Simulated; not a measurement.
**Te on Au(111), bridge start, 2x2 cell: work function, bands and core levels**

What would XPS and UPS show for Te on Au(111), bridge start, 2x2 cell?

Program: an electronic-structure code. Level of theory: DFT, PBE, plane-wave PAW, scalar-relativistic; PAW set soft_1, in the first sound run; inputs show where later runs differ. Results are calculated unless marked as measured.

## Step 1: The structure

The cell holds 4 atoms: 4 Au. Cell: a = 2.942 Å, b = 2.942 Å, c = 22.205 Å, α = 90.0°, β = 90.0°, γ = 60.0°. It derives from Au. Vacuum lies along c.

## Step 2: The clean face

The clean face is the reference for what the added atoms change.

input.yaml

```yaml
crystal:
  lattice:
    - [2.9415642097, 0.0, 0.0]
    - [1.4707821049, 2.5474693325, 0.0]
    - [0.0, 0.0, 22.2053313595]
  atoms:
    - { symbol: Au, position: [0.0, 0.0, 0.662243275] }
    - { symbol: Au, position: [0.666666667, 0.666666667, 0.554081092] }
    - { symbol: Au, position: [0.333333333, 0.333333333, 0.445918908] }
    - { symbol: Au, position: [0.0, 0.0, 0.337756725] }
kpoints:
  mp_grid: { grid: [18, 18, 1] }
scf:
  occupations: { method: fermi_dirac, width: 0.05 }
  n_extra_bands: 12
hamiltonian:
  xc: pbe
  pseudopotentials: { kind: paw, paw: { folder: soft_1 } }
output:
  forces: true
  write_potential: true
  volumetric_format: []
  dos:
    projected: true
    de: 0.05
    e_range: [-30, 12]
    method: { smearing: { sigma: 0.1, scheme: gaussian } }
efield:
  axis: 3
  dipole_correction: true
relax:
  f_tol: 0.03
  max_steps: 50
  constraints: [{ sites: [2, 3] }]
```

On the command line:

```sh
$ dft run input.yaml --threads 8 --pin off --max-ram 40960MiB --backend cuda --events-out ev --progress --plain --runs-dir out
```

Numbers of over 12 decimals in the logs are rounded to 6 here.

The program printed:

```text
The last accepted step is kept in <dir> (removed where the run ends without a failure and the disk answers)
scf.n_extra_bands = 12 over 38 filled bands (N_el = 76.0): the run solves 50 bands
Engine: dft, aarch64-unknown-linux-gnu
Pseudopotentials: kind: paw
Pseudopotential: Au, paw, valence charge 19, recommended cutoff 420 eV (normal), soft_1/Au.paw
Functional definition: PBE
  parameter kappa = 0.804
  parameter beta = 0.066725
  exchange = pbe_x(kappa = kappa, mu = beta*pi^2/3)
  correlation = pbe_c(beta = beta)
[...]
Crystal: 4 atoms, lattice volume = 166.397 Å³
Basis set: ecut = 420 eV, 3207 PW (Γ), exchange–correlation on 40×40×300 points (8 copies of the dense FFT grid, shifted against one another)
Bands: 50, of which v1, the nominal top of the filled ones, is band 38 counted from 1 (37 counted from 0)
Symmetry: 6 space group operations
k-points: 37 of 324 (time reversal used)
Non-local potential: Au, projectors of the file, l = 0: 3, l = 1: 2, l = 2: 2, l = 3: 1
PAW form: soft (Blöchl's): semilocal exchange-correlation on the pseudo side does not see the compensation charge
PAW one-centre angular grid: Au, 590 points (default); XC on 64 Gauss nodes
Initial density: superposition of atomic densities (neutral atoms: chi_scale 0, normalization atom)
Initial wavefunctions: pseudopotential atomic-orbital guess
[...]
Functional: x = pbe(κ = 0.804, μ = 0.219515), c = pbe(β = 0.066725)
SCF iter   1: F=—  HF=-52605.106037 eV  |F-HF|=—  |Δ(HF+E_count)|=         —  Δρ=4.17e-2  dr2=3.61e0  ethr=3.10e-3  p=0.000 e·Å  D=1.78e-13 V/Å  ΔV_dip=-0.00 eV  dr2_dipole=3.05e-8  V_vac-E_F(+/−)=4.33/4.33 eV  ⟨swp⟩=7.5  Hψ=8170  notcnv=0  defer=69
efield: sawtooth ramp at fractional position 0.9500 (placed from the atoms, in the widest stretch of the axis that holds none; the zero of the levels goes with the place), width 0.1000; the density the first Hamiltonian is built on has a dipole p = 0.000 e·Å; the dipole correction subtracts the counter field D = 1.78e-13 V/Å, which shifts the + side's vacuum level by -0.00 eV against the − side's; the planar-averaged density in the ramp window peaks in size at 1.8e-5 e/Å³
preconditioner: auto → LDOS  [metal: Δε(μ)=0.057 eV  Ē_g=10.029 eV  σ=0.050 eV  W_gap=0.28  n_scr=16 (ndim 8)  ℏωp=19.1 eV  f_vac=0.527  D(μ)=1.26/eV (n_scr^D=8)  β→1.0]
SCF iter   2: F=—  HF=-52605.204106 eV  |F-HF|=—  |Δ(HF+E_count)|=   9.81e-2  Δρ=4.53e-2  dr2=3.21e0  ethr=3.10e-3  p=-0.000 e·Å  D=-4.46e-5 V/Å  ΔV_dip=0.00 eV  dr2_dipole=3.98e-7  V_vac-E_F(+/−)=5.77/5.77 eV  ⟨swp⟩=3.1  Hψ=4483  notcnv=0  defer=175
[...]
SCF iter   7: F=-52604.167274 eV  HF=-52604.167275 eV  |F-HF|=1.01e-6  |Δ(HF+E_count)|=   5.58e-6  Δρ=2.46e-5  dr2=2.07e-6  ethr=2.31e-8  p=-0.000 e·Å  D=-1.07e-7 V/Å  ΔV_dip=0.00 eV  dr2_dipole=6.61e-11  V_vac-E_F(+/−)=5.25/5.25 eV  ⟨swp⟩=19.1  Hψ=18644  notcnv=0
SCF 1 converged in 7 iterations: F = -52604.167274 eV  dr2 = 2.07e-6
  greatest PAW one-centre occupation: 1.000 electrons in one spin orbital (limit 2), on the Au atom at site 0 (counted from 0), in its partial waves of l = 0
relax step   1: F+E_penalty+E_count = -52604.16727428 eV  Δ(F+E_penalty+E_count) = +0.000e0 eV  max|allowed force component| = 1.497e-1 eV/Å  Δτ_max = 0.0000 Å  (7 SCF iters, dr2 threshold 2.25e-5 eV, accepted)
[...]
iter 1 solved again at ethr=9.72e-6 eV; its pass at ethr=3.10e-3 eV (dr2=7.39e-3 eV) is discarded
SCF iter   1: F=—  HF=-52604.165601 eV  |F-HF|=—  |Δ(HF+E_count)|=         —  Δρ=1.48e-3  dr2=7.73e-3  ethr=9.72e-6  p=-0.000 e·Å  D=-2.15e-7 V/Å  ΔV_dip=0.00 eV  dr2_dipole=2.31e-3  V_vac-E_F(+/−)=5.26/5.26 eV  ⟨swp⟩=2.6  Hψ=6158  notcnv=0  defer=181
efield: sawtooth ramp at fractional position 0.9500 (handed on by an earlier solve), width 0.1000; the density the first Hamiltonian is built on has a dipole p = -0.000 e·Å; the dipole correction subtracts the counter field D = -2.15e-7 V/Å, which shifts the + side's vacuum level by +0.00 eV against the − side's; the planar-averaged density in the ramp window peaks in size at 1.8e-5 e/Å³
[...]
SCF 2 converged in 5 iterations: F = -52604.166265 eV  dr2 = 1.36e-6
[...]
relax step   2: F+E_penalty+E_count = -52604.16626494 eV  Δ(F+E_penalty+E_count) = +1.009e-3 eV  max|allowed force component| = 1.870e-1 eV/Å  Δτ_max = 0.0552 Å  (5 SCF iters, dr2 threshold 1.40e-6 eV, rejected (line search))
[...]
SCF 3 converged in 6 iterations: F = -52604.168954 eV  dr2 = 3.86e-8
[...]
relax step   3: F+E_penalty+E_count = -52604.16895372 eV  Δ(F+E_penalty+E_count) = -1.679e-3 eV  max|allowed force component| = 3.324e-3 eV/Å  Δτ_max = 0.0228 Å  (6 SCF iters, accepted)
[...]
SCF converged after 6 iterations
Free energy (F): -52604.168954 eV
Harris-Foulkes:  -52604.168954 eV  (|F-HF|=2.00e-8)
Internal energy: -52604.153168 eV  (E = F + TS)
E sigma→0 (E₀):  -52604.161061 eV
Entropy (-TS):   -0.015786 eV (-3.947 meV/atom)
Fermi energy:    5.217616 eV
Dipole field:    D = -0.000554 V/Å  (p = -0.000509 e·Å, saw-weighted, corrected)
Work function:   Φ+ = 5.2625 eV   Φ− = 5.2502 eV
Levels:          The Fermi level and band energies are counted from a zero that moves with the ramp; work functions are not
--- Per-component energies (eV) ---
  E_band       = -1959.006671
  E_kinetic    = 2308.303215
  E_local      = -93278.538176  (includes V_loc(G=0)·N_el)
  E_nonlocal   = 392.822296
  E_hartree    = 45623.164731
  E_xc         = -858.034189
  E_vxc        = -1041.376298  (∫ρ·V_xc dr)
  E_paw        = -38927.319336  (= ΣΔE_a)
  E_vpaw       = -1586.523956  (= ΣTr[D̂ρ^β])
  E_aug_tail   = 0.006583  (compensation charges beyond the density's cutoff)
  E_efield     = 0.000000  (sawtooth field / dipole correction)
  E_vefield    = -0.000246  (∫n·V_field dr)
  E_ewald      = 32135.441709
  E_smearing   = -0.015786  (= −TS)
  E_closure    = 0.000000  (closes the sum)
  Σ components = -52604.168954   (vs F -52604.168954, Δ=0.00e0)
--- Forces (eV/Å), atoms counted from 1 ---
  atom   1  Au     0.00000000     0.00000000     0.00332441
  atom   2  Au     0.00000000     0.00000000     0.00056886
  atom   3  Au     0.00000000    -0.00000000     0.06458501
  atom   4  Au    -0.00000000    -0.00000000    -0.06846751
  max |Σ_I F_I| component: 1.08e-5 eV/Å
--- Band table (eV; the first three rows and the last of 37) ---
  k-point 0: bands = [... 34 lower, 2.5769, 3.0565, 3.0565, 3.3588, 3.3588, 4.2069, 5.6190, 9.8244, ... 8 higher]
  k-point 1: bands = [... 34 lower, 2.6524, 2.9281, 3.0547, 3.2584, 3.3622, 4.3918, 5.8780, 9.8721, ... 8 higher]
  k-point 2: bands = [... 34 lower, 2.5873, 2.7363, 3.0493, 3.2605, 3.3714, 4.7884, 6.5041, 10.0173, ... 8 higher]
  k-point 36: bands = [... 34 lower, 3.2227, 3.2244, 8.0187, 8.0225, 8.0640, 8.6475, 10.0054, 10.0102, ... 8 higher]
--- Relaxed structure (3 steps of the walk, 2 accepted, 0 SCFs on fresh bases) ---
  F+E_penalty+E_count = -52604.16895372 eV   max|allowed force component| = 3.324e-3 eV/Å
  atoms:
    - { symbol: Au, position: [0, 0, 0.662214] }
    - { symbol: Au, position: [0.666667, 0.666667, 0.553056] }
    - { symbol: Au, position: [0.333333, 0.333333, 0.445918908] }
    - { symbol: Au, position: [0.0, 0.0, 0.337757] }
```

The job ended after 3.2 s (1 × NVIDIA GB200 with 8 threads of Arm Neoverse V2, shared host; peak memory 1.2 GiB; 7.9 s of CPU time).

The steps of the relaxation:

```tsv
step	energy less that of the first step (eV)	largest force component (eV/Å)
1	0.0000	0.1497
2	0.0010	0.1870
3	-0.0017	0.0033
```

Relaxation step 2 was tried and not accepted.

The run keeps the 6 symmetry operations that it works with, so distortions that break them were not tested.

The atoms that moved most (Å):

```tsv
atom	dx	dy	dz	length
Au2	0.000	0.000	-0.023	0.023
```

The relaxed structure:

```cif
data_structure
_symmetry_space_group_name_H-M 'P 1'
_symmetry_Int_Tables_number 1
_cell_length_a 2.9416
_cell_length_b 2.9416
_cell_length_c 22.2053
_cell_angle_alpha 90.000
_cell_angle_beta 90.000
_cell_angle_gamma 60.000
_cell_volume 166.40
loop_
_atom_site_label
_atom_site_type_symbol
_atom_site_fract_x
_atom_site_fract_y
_atom_site_fract_z
_atom_site_occupancy
Au1 Au 0.00000 0.00000 0.66221 1
Au2 Au 0.66667 0.66667 0.55306 1
Au3 Au 0.33333 0.33333 0.44592 1
Au4 Au 0.00000 0.00000 0.33776 1
```

This step gave:

```yaml
free_energy: -52604.1690 eV
energy_at_zero_smearing: -52604.1611 eV
smearing_term_ts: 0.01579 eV
fermi_energy: 5.218 eV
symmetry_operations: 6
zero_of_energy: Fermi level
share_of_occupied_states_in_no_projected_shell: 0.0117 of the occupied states in the window
dos_at_the_fermi_level: 2.047 states/eV/cell
work_function_upper_face: 5.263 eV
work_function_lower_face: 5.250 eV
```

From the Fermi level. The planar mean, electrostatic potential by z:

```tsv
z (Å)	planar mean, electrostatic potential (eV)
0.0	5.26
0.5	5.25
1.0	5.25
1.5	5.25
2.0	5.25
2.5	5.25
3.0	5.25
3.5	5.25
4.0	5.25
4.5	5.23
5.0	5.19
5.5	5.02
6.0	4.29
6.5	1.15
7.0	-9.69
7.5	-15.3
8.0	-9.92
8.5	0.0417
9.0	-1.41
9.5	-12.1
10.0	-15.4
10.5	-8.01
11.0	0.538
11.5	-3.80
12.0	-13.9
12.5	-14.5
13.0	-5.12
13.5	1.13
14.0	-5.18
14.5	-14.5
15.0	-13.3
15.5	-2.70
16.0	3.58
16.5	4.85
17.0	5.16
17.5	5.24
18.0	5.26
18.5	5.26
19.0	5.26
19.5	5.26
20.0	5.26
20.5	5.26
21.0	5.26
21.5	5.26
22.0	5.26
```

Recipe: projected DOS times atomic cross section and asymmetry factor (linear light, 10° from the polarisation), occupied states only, Fermi edge at 77 K, a Lorentzian width of 0.1 eV growing by 0.05 eV per eV of binding energy, and a resolution of 0.2 eV. Each atom is damped by exp[−depth/(λ cos θ)], θ = 30° from the normal, λ from the universal curve. Curves are cut 10 eV under the photon energy, above any shell that the free atom's threshold puts out of reach, or at the lower edge of the window: 10.5 eV at 21.2 eV, 10.5 eV at 60 eV, 10.5 eV at 250 eV, 10.5 eV at 1486.7 eV and 10.5 eV at 8047.8 eV. Matrix elements of the solid and inelastic losses aren't modelled, nor non-dipole terms, which matter above 3 keV.

Share of each shell in the spectrum's area (%), by photon energy:

```tsv
shell	21.2 eV	60 eV	250 eV	1486.7 eV	8047.8 eV
Au 6s	0.5	0.1	20.3	1.5	5.2
Au 5d	99.2	99.9	79.4	98.4	94.6
```

At the Fermi level the DOS is 2.05 states/eV a cell.

## Step 3: Relaxation

System of this step: TeAu16. The cell holds 17 atoms: 1 Te and 16 Au. Its edges and angles: a = 5.883 Å, b = 5.883 Å, c = 24.255 Å, α = 90.0°, β = 90.0°, γ = 60.0°. It derives from Au. How the cell was made: adsorbate; added: Te; site: bridge; coverage 0.25 monolayer; cell: 2x2; on one face. Regions: ad, 1 atom (1 Te); L1, 4 atoms (4 Au); L2, 4 atoms (4 Au); L3, 4 atoms (4 Au); rest, 4 atoms (4 Au). Vacuum lies along c.

The cut or typed positions aren't at rest, and spectra shift with geometry, so the relaxation comes first. 8 atoms are held to stand for the bulk. A dipole correction cancels the field between unlike faces.

input.yaml

```yaml
crystal:
  lattice:
    - [5.8831284195, 0.0, 0.0]
    - [2.9415642097, 5.094938665, 0.0]
    - [0.0, 0.0, 24.2553313595]
  atoms:
    - { symbol: Te, position: [0.252663147, 0.0, 0.690789629] }
    - { symbol: Au, position: [0.0, 0.0, 0.606272128] }
    - { symbol: Au, position: [0.5, 0.0, 0.606272128] }
    - { symbol: Au, position: [0.0, 0.5, 0.606272128] }
    - { symbol: Au, position: [0.5, 0.5, 0.606272128] }
    - { symbol: Au, position: [0.833333333, 0.333333333, 0.507251542] }
    - { symbol: Au, position: [0.333333333, 0.333333333, 0.507251542] }
    - { symbol: Au, position: [0.833333333, 0.833333333, 0.507251542] }
    - { symbol: Au, position: [0.333333333, 0.833333333, 0.507251542] }
    - { symbol: Au, position: [0.166666667, 0.166666667, 0.408230956] }
    - { symbol: Au, position: [0.666666667, 0.166666667, 0.408230956] }
    - { symbol: Au, position: [0.166666667, 0.666666667, 0.408230956] }
    - { symbol: Au, position: [0.666666667, 0.666666667, 0.408230956] }
    - { symbol: Au, position: [0.0, 0.0, 0.309210371] }
    - { symbol: Au, position: [0.5, 0.0, 0.309210371] }
    - { symbol: Au, position: [0.0, 0.5, 0.309210371] }
    - { symbol: Au, position: [0.5, 0.5, 0.309210371] }
kpoints:
  mp_grid: { grid: [6, 6, 1] }
scf:
  occupations: { method: fermi_dirac, width: 0.05 }
  n_extra_bands: 14
hamiltonian:
  xc: pbe
  pseudopotentials: { kind: paw, paw: { folder: soft_1 } }
output:
  forces: true
  write_potential: true
  volumetric_format: []
efield:
  axis: 3
  dipole_correction: true
relax:
  f_tol: 0.03
  max_steps: 45
  constraints: [{ sites: [9, 10, 11, 12, 13, 14, 15, 16] }]
```

The program printed:

```text
[...]
concurrent solve slots: 7 of 8 are kept, ahead of what memory takes: no pass of the eigensolver takes more rounds on 7
[...]
Crystal: 17 atoms, lattice volume = 727.034 Å³
Basis set: ecut = 420 eV, 14133 PW (Γ), exchange–correlation on 80×80×360 points (8 copies of the dense FFT grid, shifted against one another)
Bands: 174, of which v1, the nominal top of the filled ones, is band 160 counted from 1 (159 counted from 0)
Symmetry: 1 space group operations
[...]
k-points: 20 of 36 (time reversal used)
[...]
SCF iter   1: F=—  HF=-217401.009661 eV  |F-HF|=—  |Δ(HF+E_count)|=         —  Δρ=4.18e-2  dr2=1.75e1  ethr=3.10e-3  p=-0.000 e·Å  D=-2.68e-6 V/Å  ΔV_dip=0.00 eV  dr2_dipole=2.10e-1  V_vac-E_F(+/−)=4.24/4.24 eV  ⟨swp⟩=6.1  Hψ=14013  notcnv=0  defer=29
[...]
SCF iter   2: F=—  HF=-217399.200111 eV  |F-HF|=—  |Δ(HF+E_count)|=    1.81e0  Δρ=3.49e-2  dr2=8.11e0  ethr=3.10e-3  p=0.083 e·Å  D=2.07e-2 V/Å  ΔV_dip=-0.50 eV  dr2_dipole=4.04e-2  V_vac-E_F(+/−)=4.53/5.03 eV  ⟨swp⟩=2.9  Hψ=7622  notcnv=0  defer=76
[...]
SCF iter   7: F=-217396.927620 eV  HF=-217396.927619 eV  |F-HF|=6.21e-7  |Δ(HF+E_count)|=   6.38e-5  Δρ=3.25e-5  dr2=1.13e-5  ethr=7.03e-9  p=0.082 e·Å  D=2.04e-2 V/Å  ΔV_dip=-0.49 eV  dr2_dipole=3.47e-7  V_vac-E_F(+/−)=4.62/5.12 eV  ⟨swp⟩=11.1  Hψ=38556  notcnv=0
SCF 1 converged in 7 iterations: F = -217396.927620 eV  dr2 = 1.13e-5
[...]
relax step   1: F+E_penalty+E_count = -217396.92762002 eV  Δ(F+E_penalty+E_count) = +0.000e0 eV  max|allowed force component| = 1.664e0 eV/Å  Δτ_max = 0.0000 Å  (7 SCF iters, dr2 threshold 2.25e-5 eV, accepted)
[...]
SCF 2 converged in 5 iterations: F = -217396.979165 eV  dr2 = 1.49e-5
[...]
SCF 3 converged in 5 iterations: F = -217397.166524 eV  dr2 = 5.73e-6
[...]
SCF 4 converged in 6 iterations: F = -217397.238942 eV  dr2 = 9.12e-7
[...]
SCF 5 converged in 5 iterations: F = -217397.325258 eV  dr2 = 4.38e-6
[...]
SCF 6 converged in 5 iterations: F = -217397.391002 eV  dr2 = 3.90e-6
[...]
SCF 7 converged in 5 iterations: F = -217397.412273 eV  dr2 = 1.78e-6
[...]
SCF 8 converged in 4 iterations: F = -217397.412274 eV  dr2 = 1.83e-8
[...]
SCF 9 converged in 6 iterations: F = -217397.412979 eV  dr2 = 5.26e-8
[...]
SCF converged after 6 iterations
[...]
--- Relaxed structure (9 steps of the walk, 9 accepted, 0 SCFs on fresh bases) ---
  F+E_penalty+E_count = -217397.41297880 eV   max|allowed force component| = 6.373e-3 eV/Å
  atoms:
    - { symbol: Te, position: [0.168054, 0.163927, 0.690521] }
    - { symbol: Au, position: [-0.0052057, -0.010225, 0.607776] }
    - { symbol: Au, position: [0.515453, -0.010226, 0.607775] }
    - { symbol: Au, position: [-0.00522982, 0.510482, 0.607640] }
    - { symbol: Au, position: [0.501758, 0.496505, 0.599620] }
    - { symbol: Au, position: [0.837828, 0.329487, 0.505385] }
    - { symbol: Au, position: [0.332697, 0.329487, 0.505385] }
    - { symbol: Au, position: [0.834402, 0.831210, 0.509702] }
    - { symbol: Au, position: [0.332663, 0.834685, 0.505454] }
    - { symbol: Au, position: [0.166666667, 0.166666667, 0.408230956] }
    - { symbol: Au, position: [0.666667, 0.166666667, 0.408230956] }
    - { symbol: Au, position: [0.166667, 0.666666667, 0.408230956] }
    - { symbol: Au, position: [0.666667, 0.666666667, 0.408230956] }
    - { symbol: Au, position: [0.0, 0.0, 0.309210371] }
    - { symbol: Au, position: [0.5, 0.0, 0.309210371] }
    - { symbol: Au, position: [2.7755575615628914e-17, 0.5, 0.309210371] }
    - { symbol: Au, position: [0.500000, 0.5, 0.309210371] }
```

Wall time 11 s (1 × NVIDIA GB200 with 8 threads); peak memory 1.5 GiB.

Relaxation path:

```tsv
step	energy less that of the first step (eV)	largest force component (eV/Å)
1	0.0000	1.6643
2	-0.0515	1.8237
3	-0.2389	0.1837
4	-0.3113	0.3455
5	-0.3976	0.3297
6	-0.4634	0.1700
7	-0.4847	0.0160
8	-0.4847	0.0161
9	-0.4854	0.0064
```

The atoms that moved most (Å):

```tsv
atom	dx	dy	dz	length
Te1	-0.016	0.835	-0.007	0.835
Au5	0.000	-0.018	-0.161	0.162
Au3	0.061	-0.052	0.036	0.088
Au2	-0.061	-0.052	0.036	0.088
Au4	0.000	0.053	0.033	0.063
Au8	0.000	-0.011	0.059	0.060
Au6	0.015	-0.020	-0.045	0.052
Au7	-0.015	-0.020	-0.045	0.052
```

This step gave:

| Quantity | Value |
| --- | --- |
| free energy | -217397.4130 eV |
| energy at zero smearing | -217397.3848 eV |
| smearing term TS | 0.05632 eV |
| Fermi energy | 5.245 eV |
| symmetry operations | 1 |
| work function, upper face | 4.571 eV |
| work function, lower face | 5.114 eV |

The relaxation ends 29 meV an atom lower, with a largest force component of 0.0064 eV/Å on the free atoms. Between step 2 and this run (17 atoms) the value for the work function, upper face moves from 5.26 eV to 4.57 eV (-13 %).

[end of part 1 of 4]

[Logs are printed without paths, hosts, clocks, repeated set-up lines and the standing remarks that a program may print on its own settings, such as how far it seeks lower states.]

[Hosts, paths, dates, database ids (printed as entryN), source tags and the programs' standing remarks are cut or masked in the printed files.]

[Maps of the electrostatic potential energy from the program leave out the sawtooth potential of an applied field or a dipole correction, so their vacuum need not be flat; work functions include it.]
